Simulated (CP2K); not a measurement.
The C K edge of isocyanoethylene was computed by TDDFT (CP2K XAS_TDP, aug-cc-pVDZ, TDA) at these levels: PBE0, PBEh(45%) and PBEh(45%) + GW2X. The first three lines of C1 (bonded to N) with a strength over 0.0015, energy in eV and strength:

```csv
run,first,second,third
1,275.94 (0.046),276.72 (0.057),279.33 (0.008)
2,288.50 (0.064),288.94 (0.069),293.57 (0.003)
3,281.29 (0.065),281.73 (0.071),286.37 (0.003)
```

**Question.** Which run is which?

Run 1: PBE0 (25 % exact exchange). Run 2: PBEh(45%) + GW2X (45 % exact exchange). Run 3: PBEh(45%) (45 % exact exchange). Self-interaction lifts the core level, so the uncorrected lines rise with the share of exact exchange. The GW2X run keeps the spacings of its parent: 0.44 eV between the first two lines in run 2, 0.44 eV in run 3. Its shift is +7.21 eV, since the Kohn–Sham level at this share of exchange lies that far above the quasiparticle level.

What the underlying runs cost (CP2K, core-level spectrum, C3H3N, 7 atoms, basis aug-cc-pVDZ), all on 2 threads of Arm Neoverse V2, shared host:

| level | runs | wall time |
| --- | --- | --- |
| PBEh(45%), all-electron | 2 | 20 to 52 s each |
| PBE0, all-electron | 1 | 50 s |

[Banner, clock and machine lines of the logs are left out without a mark of their own.]

[Logs are printed without paths, hosts, clocks, repeated set-up lines and the standing remarks that a program may print on its own settings, such as how far it seeks lower states.]

[Hosts, paths, dates, database ids (printed as entryN), source tags and the programs' standing remarks are cut or masked in the printed files.]
